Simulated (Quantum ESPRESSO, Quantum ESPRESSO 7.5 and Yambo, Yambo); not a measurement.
# SbSI (2H monolayer (Janus)): G0W0 with Yambo, start to end

Wanted: ground state, empty states, screening and self-energy for SbSI (2H monolayer (Janus)).

Program: Quantum ESPRESSO 7.5 and Yambo 5.3.0. Level of theory: PBE and many-body steps on it, plane waves. Results are calculated unless marked as measured.

**1. The starting structure**

The cell holds 3 atoms: 1 Sb, 1 S and 1 I. Cell: a = 3.961 Å, b = 3.961 Å, c = 16.000 Å, α = 90.0°, β = 90.0°, γ = 120.0°. Vacuum lies along c.

The structure was relaxed with PBE. The runs that relaxed it are not among those shown. Spin-orbit coupling is left out unless a step names it.

**2. Ground state**

This step: Quantum ESPRESSO 7.5; DFT, PBE, plane waves, norm-conserving pseudopotentials.

The ground-state density comes first.

pw.in reads:

```
&control
  calculation = 'scf'
  prefix = 'x'
  outdir = 'o'
  pseudo_dir = 'pseudo'
/
&system
  ibrav = 0
  nat = 3
  ntyp = 3
  ecutwfc = 88.0
  nbnd = 32
  force_symmorphic = .true.
/
&electrons
  conv_thr = 1e-10
  electron_maxstep = 80
  mixing_beta = 0.5
/
ATOMIC_SPECIES
  Sb 121.76 Sb.upf
  S 32.06 S.upf
  I 126.9 I.upf
CELL_PARAMETERS angstrom
  3.9609937904 -0.0000000001 0.0000000000
  -1.9804968951 3.4303212467 0.0000000000
  0.0000000000 0.0000000000 16.0000000000
ATOMIC_POSITIONS crystal
  Sb 0.3333333333 0.6666666667 0.5167600143
  S 0.6666666667 0.3333333333 0.6090568416
  I 0.6666666667 0.3333333333 0.3741831442
K_POINTS automatic
  9 9 1 0 0 0
```

Run with:

```console
> OMP_NUM_THREADS=1 mpirun -n 4 pw.x -nk 4 -in pw.in > pw.out
```

Output:

```text
Program PWSCF v.7.5 starts

     This program is part of the open-source Quantum ESPRESSO suite
     for quantum simulation of materials; please cite
         "P. Giannozzi et al., J. Phys.:Condens. Matter 21 395502 (2009);
         "P. Giannozzi et al., J. Phys.:Condens. Matter 29 465901 (2017);
         "P. Giannozzi et al., J. Chem. Phys. 152 154105 (2020);
     in publications or presentations arising from this work. More details at
     Message from routine setup:
     using ibrav=0 with symmetry is DISCOURAGED, use correct ibrav instead

     G-vector sticks info

     bravais-lattice index     =            0
     lattice parameter (alat)  =       7.4852  a.u.
     unit-cell volume          =    1467.0859 (a.u.)^3
     number of atoms/cell      =            3
     number of atomic types    =            3
     number of electrons       =        54.00
     number of Kohn-Sham states=           32
     kinetic-energy cutoff     =      88.0000  Ry
     charge density cutoff     =     352.0000  Ry
     scf convergence threshold =      1.0E-10
     mixing beta               =       0.5000
     number of iterations used =            8  plain     mixing
     Exchange-correlation= PBE
                           (   1   4   3   4   0   0   0)

     celldm(1)=   7.485193  celldm(2)=   0.000000  celldm(3)=   0.000000
     celldm(4)=   0.000000  celldm(5)=   0.000000  celldm(6)=   0.000000

     crystal axes: (cart. coord. in units of alat)
               a(1) = (   1.000000  -0.000000   0.000000 )
               a(2) = (  -0.500000   0.866025   0.000000 )
               a(3) = (   0.000000   0.000000   4.039390 )

     reciprocal axes: (cart. coord. in units 2 pi/alat)
               b(1) = (  1.000000  0.577350 -0.000000 )
               b(2) = (  0.000000  1.154701 -0.000000 )
               b(3) = ( -0.000000 -0.000000  0.247562 )
     Pseudo is Norm-conserving + core correction, Zval = 23.0
     Generated using ONCVPSP code by D. R. Hamann
     Using radial grid of 1434 points,  6 beta functions with:
     Pseudo is Norm-conserving + core correction, Zval =  6.0
     Generated using ONCVPSP code by D. R. Hamann
     Using radial grid of 1146 points,  6 beta functions with:
     Pseudo is Norm-conserving + core correction, Zval = 25.0
     Generated using ONCVPSP code by D. R. Hamann
     Using radial grid of 1188 points,  8 beta functions with:
     Sb               23.00   121.76000     Sb( 1.00)
     S                 6.00    32.06000     S ( 1.00)
     I                25.00   126.90000     I ( 1.00)

      6 Sym. Ops. (no inversion) found

   Cartesian axes

     site n.     atom                  positions (alat units)
         1        Sb     tau(   1) = (  -0.0000000   0.5773503   2.0873954  )
         2        S      tau(   2) = (   0.5000000   0.2886751   2.4602183  )
         3        I      tau(   3) = (   0.5000000   0.2886751   1.5114718  )

     number of k points=    12
                       cart. coord. in units 2pi/alat
        k(    1) = (   0.0000000   0.0000000   0.0000000), wk =   0.0246914
        k(    2) = (   0.0000000   0.1283001   0.0000000), wk =   0.1481481
        k(    3) = (   0.0000000   0.2566001   0.0000000), wk =   0.1481481
        k(    4) = (   0.0000000   0.3849002   0.0000000), wk =   0.1481481
        k(    5) = (   0.0000000   0.5132002   0.0000000), wk =   0.1481481
        k(    6) = (   0.1111111   0.1924501   0.0000000), wk =   0.1481481
        k(    7) = (   0.1111111   0.3207501   0.0000000), wk =   0.2962963
        k(    8) = (   0.1111111   0.4490502   0.0000000), wk =   0.2962963
        k(    9) = (   0.1111111   0.5773503   0.0000000), wk =   0.1481481
        k(   10) = (   0.2222222   0.3849002   0.0000000), wk =   0.1481481
        k(   11) = (   0.2222222   0.5132002   0.0000000), wk =   0.2962963
        k(   12) = (   0.3333333   0.5773503   0.0000000), wk =   0.0493827

     Dense  grid:   163741 G-vectors     FFT dimensions: (  45,  45, 192)

     Initial potential from superposition of free atoms

     starting charge      53.9993, renormalised to      54.0000
     Starting wfcs are   30 randomized atomic wfcs +    2 random wfcs

     per-process dynamical memory:   133.8 Mb

     Self-consistent Calculation

     iteration #  1     ecut=    88.00 Ry     beta= 0.50

     Threshold (ethr) on eigenvalues was too large:
     Diagonalizing with lowered threshold

     total energy              =   -1153.39808906 Ry
     estimated scf accuracy    <       0.20224929 Ry

     iteration #  2     ecut=    88.00 Ry     beta= 0.50

     total energy              =   -1153.40574154 Ry
     estimated scf accuracy    <       0.37008097 Ry

     iteration #  3     ecut=    88.00 Ry     beta= 0.50

     total energy              =   -1153.45427196 Ry
     estimated scf accuracy    <       0.20847260 Ry

     iteration #  4     ecut=    88.00 Ry     beta= 0.50

     total energy              =   -1153.47636720 Ry
     estimated scf accuracy    <       0.00825622 Ry

     iteration #  5     ecut=    88.00 Ry     beta= 0.50

     total energy              =   -1153.47721824 Ry
     estimated scf accuracy    <       0.00048269 Ry

     iteration #  6     ecut=    88.00 Ry     beta= 0.50

     total energy              =   -1153.47726427 Ry
     estimated scf accuracy    <       0.00004096 Ry

     iteration #  7     ecut=    88.00 Ry     beta= 0.50

     total energy              =   -1153.47727031 Ry
     estimated scf accuracy    <       0.00000152 Ry

     iteration #  8     ecut=    88.00 Ry     beta= 0.50

     total energy              =   -1153.47727073 Ry
     estimated scf accuracy    <       0.00000016 Ry

     iteration #  9     ecut=    88.00 Ry     beta= 0.50

     total energy              =   -1153.47727076 Ry
     estimated scf accuracy    <       0.00000001 Ry

     iteration # 10     ecut=    88.00 Ry     beta= 0.50

     total energy              =   -1153.47727076 Ry
     estimated scf accuracy    <          1.6E-09 Ry

     iteration # 11     ecut=    88.00 Ry     beta= 0.50

     End of self-consistent calculation

          k = 0.0000 0.0000 0.0000 ( 20491 PWs)   bands (ev):

  -174.5793-144.7789-121.5457-121.5209-121.5209 -97.7403 -97.7403 -97.7183
   -44.2086 -44.2007 -44.2007 -44.1791 -44.1791 -29.4798 -29.4798 -29.4504
   -29.4447 -29.4447 -13.5203 -12.2362  -7.9002  -2.3631  -1.9323  -1.9323
    -0.9313  -0.1416  -0.1416   1.8398   2.0427   2.0427   5.1732   5.7390

          k = 0.0000 0.1283 0.0000 ( 20441 PWs)   bands (ev):

  -174.5793-144.7789-121.5457-121.5209-121.5209 -97.7403 -97.7403 -97.7183
   -44.2085 -44.1999 -44.1996 -44.1783 -44.1782 -29.4798 -29.4783 -29.4497
   -29.4453 -29.4447 -13.4156 -12.1680  -7.9482  -2.8459  -2.1002  -2.0964
    -0.9245  -0.3654  -0.2613   1.7944   2.2348   2.2675   5.3236   5.8372

          k = 0.0000 0.2566 0.0000 ( 20435 PWs)   bands (ev):

  -174.5793-144.7789-121.5457-121.5209-121.5209 -97.7403 -97.7403 -97.7183
   -44.2082 -44.2007 -44.1998 -44.1786 -44.1773 -29.4803 -29.4748 -29.4479
   -29.4469 -29.4451 -13.1195 -11.9850  -8.1498  -3.6795  -2.4660  -2.3929
    -1.5433  -0.5206  -0.4559   1.5507   2.5767   2.7764   5.5383   6.0753

          k = 0.0000 0.3849 0.0000 ( 20422 PWs)   bands (ev):

     [... further k-points ...]

     highest occupied, lowest unoccupied level (ev):    -0.1416    1.0587

!    total energy              =   -1153.47727076 Ry
     estimated scf accuracy    <          9.6E-11 Ry

     The total energy is the sum of the following terms:
     one-electron contribution =   -2651.88081892 Ry
     hartree contribution      =    1285.37768710 Ry
     xc contribution           =    -154.90010068 Ry
     ewald contribution        =     367.92596174 Ry

     convergence has been achieved in  11 iterations

     XML data file, charge density, pseudopotentials, collected wavefunctions

=------------------------------------------------------------------------------=
   JOB DONE.
=------------------------------------------------------------------------------=
```

Wall time 32 s (4 MPI ranks of Arm Neoverse V2, shared host); peak memory 0.9 GiB.

This step gave:

```
total energy               : -15693.8578 eV
gap                        : 1.200 eV
k of the valence top       : 0, 0, 0
k of the conduction bottom : 0, 0.4444, 0
least direct gap           : 1.944 eV
```

The gap is indirect, with the least direct gap 0.74 eV higher.

**3. Bands along the symmetry lines**

Levels along a band path, at the cheap level, show where the edges lie and whether the meshes to come will hold them.

pw.in reads:

```
&control
  calculation = 'bands'
  prefix = 'x'
  outdir = 'o'
  pseudo_dir = 'pseudo'
/
&system
  ibrav = 0
  nat = 3
  ntyp = 3
  ecutwfc = 88.0
  nbnd = 33
  force_symmorphic = .true.
/
&electrons
  conv_thr = 1e-9
  electron_maxstep = 80
  diago_full_acc = .true.
  diago_thr_init = 5e-6
/
ATOMIC_SPECIES
  Sb 121.76 Sb.upf
  S 32.06 S.upf
  I 126.9 I.upf
CELL_PARAMETERS angstrom
  3.9609937904 -0.0000000001 0.0000000000
  -1.9804968951 3.4303212467 0.0000000000
  0.0000000000 0.0000000000 16.0000000000
ATOMIC_POSITIONS crystal
  Sb 0.3333333333 0.6666666667 0.5167600143
  S 0.6666666667 0.3333333333 0.6090568416
  I 0.6666666667 0.3333333333 0.3741831442
K_POINTS crystal
  25
  0.00000000 0.00000000 0.00000000 1
  0.06250000 0.00000000 0.00000000 1
  0.12500000 0.00000000 0.00000000 1
  0.18750000 0.00000000 0.00000000 1
  0.25000000 0.00000000 0.00000000 1
  0.31250000 0.00000000 0.00000000 1
  0.37500000 0.00000000 0.00000000 1
  0.43750000 0.00000000 0.00000000 1
  0.50000000 0.00000000 0.00000000 1
  0.47916667 0.04166667 0.00000000 1
  0.45833333 0.08333333 0.00000000 1
  0.43750000 0.12500000 0.00000000 1
  0.41666666 0.16666666 0.00000000 1
  0.39583333 0.20833333 0.00000000 1
  0.37500000 0.25000000 0.00000000 1
  0.35416666 0.29166666 0.00000000 1
  0.33333333 0.33333333 0.00000000 1
  0.29166666 0.29166666 0.00000000 1
  0.25000000 0.25000000 0.00000000 1
  0.20833333 0.20833333 0.00000000 1
  0.16666666 0.16666666 0.00000000 1
  0.12500000 0.12500000 0.00000000 1
  0.08333333 0.08333333 0.00000000 1
  0.04166667 0.04166667 0.00000000 1
  0.00000000 0.00000000 0.00000000 1
```

Output:

```text
[banner, memory and clock lines left out]
Program PWSCF v.7.5 starts

     Atomic positions and unit cell read from directory:
     o/x.save/

     Message from routine setup:
     using ibrav=0 with symmetry is DISCOURAGED, use correct ibrav instead

     G-vector sticks info

     bravais-lattice index     =            0
     lattice parameter (alat)  =       7.4852  a.u.
     unit-cell volume          =    1467.0859 (a.u.)^3
     number of atoms/cell      =            3
     number of atomic types    =            3
     number of electrons       =        54.00
     number of Kohn-Sham states=           33
     kinetic-energy cutoff     =      88.0000  Ry
     charge density cutoff     =     352.0000  Ry
     Exchange-correlation= PBE
                           (   1   4   3   4   0   0   0)

     celldm(1)=   7.485193  celldm(2)=   0.000000  celldm(3)=   0.000000
     celldm(4)=   0.000000  celldm(5)=   0.000000  celldm(6)=   0.000000

     crystal axes: (cart. coord. in units of alat)
               a(1) = (   1.000000  -0.000000   0.000000 )
               a(2) = (  -0.500000   0.866025   0.000000 )
               a(3) = (   0.000000   0.000000   4.039390 )

     reciprocal axes: (cart. coord. in units 2 pi/alat)
               b(1) = (  1.000000  0.577350 -0.000000 )
               b(2) = (  0.000000  1.154701 -0.000000 )
               b(3) = ( -0.000000 -0.000000  0.247562 )
     Pseudo is Norm-conserving + core correction, Zval = 23.0
     Generated using ONCVPSP code by D. R. Hamann
     Using radial grid of 1434 points,  6 beta functions with:
     Pseudo is Norm-conserving + core correction, Zval =  6.0
     Generated using ONCVPSP code by D. R. Hamann
     Using radial grid of 1146 points,  6 beta functions with:
     Pseudo is Norm-conserving + core correction, Zval = 25.0
     Generated using ONCVPSP code by D. R. Hamann
     Using radial grid of 1188 points,  8 beta functions with:
     Sb               23.00   121.76000     Sb( 1.00)
     S                 6.00    32.06000     S ( 1.00)
     I                25.00   126.90000     I ( 1.00)

      6 Sym. Ops. (no inversion) found

   Cartesian axes

     site n.     atom                  positions (alat units)
         1        Sb     tau(   1) = (  -0.0000000   0.5773503   2.0873954  )
         2        S      tau(   2) = (   0.5000000   0.2886751   2.4602183  )
         3        I      tau(   3) = (   0.5000000   0.2886751   1.5114718  )

     number of k points=    25
                       cart. coord. in units 2pi/alat
        k(    1) = (   0.0000000   0.0000000   0.0000000), wk =   0.0800000
        k(    2) = (   0.0625000   0.0360844   0.0000000), wk =   0.0800000
        k(    3) = (   0.1250000   0.0721688   0.0000000), wk =   0.0800000
[...]
[... 13 further rows ...]
        k(   24) = (   0.0416667   0.0721688   0.0000000), wk =   0.0800000
        k(   25) = (   0.0000000   0.0000000   0.0000000), wk =   0.0800000

     Dense  grid:   163741 G-vectors     FFT dimensions: (  45,  45, 192)

     The potential is recalculated from file :
     o/x.save/charge-density

     Starting wfcs are   30 randomized atomic wfcs +    3 random wfcs

     Band Structure Calculation

     End of band structure calculation

          k = 0.0000 0.0000 0.0000 ( 20491 PWs)   bands (ev):

  -174.5793-144.7790-121.5458-121.5209-121.5209 -97.7404 -97.7404 -97.7184
   -44.2086 -44.2007 -44.2007 -44.1791 -44.1791 -29.4799 -29.4799 -29.4505
   -29.4447 -29.4447 -13.5204 -12.2362  -7.9002  -2.3631  -1.9323  -1.9323
    -0.9313  -0.1416  -0.1416   1.8398   2.0427   2.0427   5.1732   5.7390
     6.2643

          k = 0.0625 0.0361 0.0000 ( 20463 PWs)   bands (ev):

  -174.5793-144.7790-121.5458-121.5209-121.5209 -97.7404 -97.7404 -97.7184
[...]
6.3664

          k = 0.1250 0.0722 0.0000 ( 20433 PWs)   bands (ev):

  -174.5793-144.7790-121.5458-121.5209-121.5209 -97.7404 -97.7404 -97.7184
[...]
6.5990

[...]
k = 0.0417 0.0722 0.0000 ( 20443 PWs)   bands (ev):

  -174.5793-144.7790-121.5458-121.5209-121.5209 -97.7404 -97.7404 -97.7184
[...]
6.3990

          k = 0.0000 0.0000 0.0000 ( 20491 PWs)   bands (ev):

  -174.5793-144.7790-121.5458-121.5209-121.5209 -97.7404 -97.7404 -97.7184
[...]
-29.4447 -29.4447 -13.5204 -12.2362  -7.9002  -2.3631  -1.9323  -1.9323
    -0.9313  -0.1416  -0.1416   1.8398   2.0427   2.0427   5.1732   5.7390
     6.2643

     XML data file, pseudopotentials, collected wavefunctions
```

The job ended after 18 s (4 MPI ranks; peak memory 0.7 GiB).

Numbers from this step:

| Quantity | Value |
| --- | --- |
| gap | 1.163 eV |
| k of the valence top | 0, 0, 0 |
| k of the conduction bottom | 0.5, 0, 0 |
| least direct gap | 1.960 eV |

The gap is 1.163 eV, −0.037 eV from the run before at this level.

The electronic bands at the labelled points (eV, zero at the top of the highest filled band):

| point | band 24 | band 25 | band 26 | band 27 | band 28 | band 29 | band 30 | band 31 |
| --- | --- | --- | --- | --- | --- | --- | --- | --- |
| Γ | -1.79 | -0.79 | 0.00 | 0.00 | 1.98 | 2.18 | 2.18 | 5.31 |
| halfway | -2.42 | -1.41 | -0.45 | -0.42 | 1.64 | 2.79 | 2.99 | 5.73 |
| M | -2.90 | -1.28 | -1.00 | -0.80 | 1.16 | 2.92 | 2.99 | 6.20 |
| halfway | -3.33 | -1.71 | -0.95 | -0.79 | 1.64 | 2.76 | 3.48 | 6.65 |
| K | -3.43 | -2.30 | -0.88 | -0.73 | 1.50 | 3.48 | 3.55 | 7.36 |
| halfway | -2.61 | -1.35 | -0.94 | -0.16 | 2.13 | 2.23 | 3.25 | 6.03 |
| Γ | -1.79 | -0.79 | 0.00 | 0.00 | 1.98 | 2.18 | 2.18 | 5.31 |

[end of part 1 of 3]

[Paths, hosts, dates, memory and timing lines, banners, echoed tables and standing remarks are left out of the program output.]

[Logs are printed without paths, hosts, clocks, repeated set-up lines and the standing remarks that a program may print on its own settings, such as how far it seeks lower states.]

[Runs of the session that timed out or met a known fault of the program may be left out.]

[Hosts, paths, dates, database ids (printed as entryN), source tags and the programs' standing remarks are cut or masked in the printed files.]
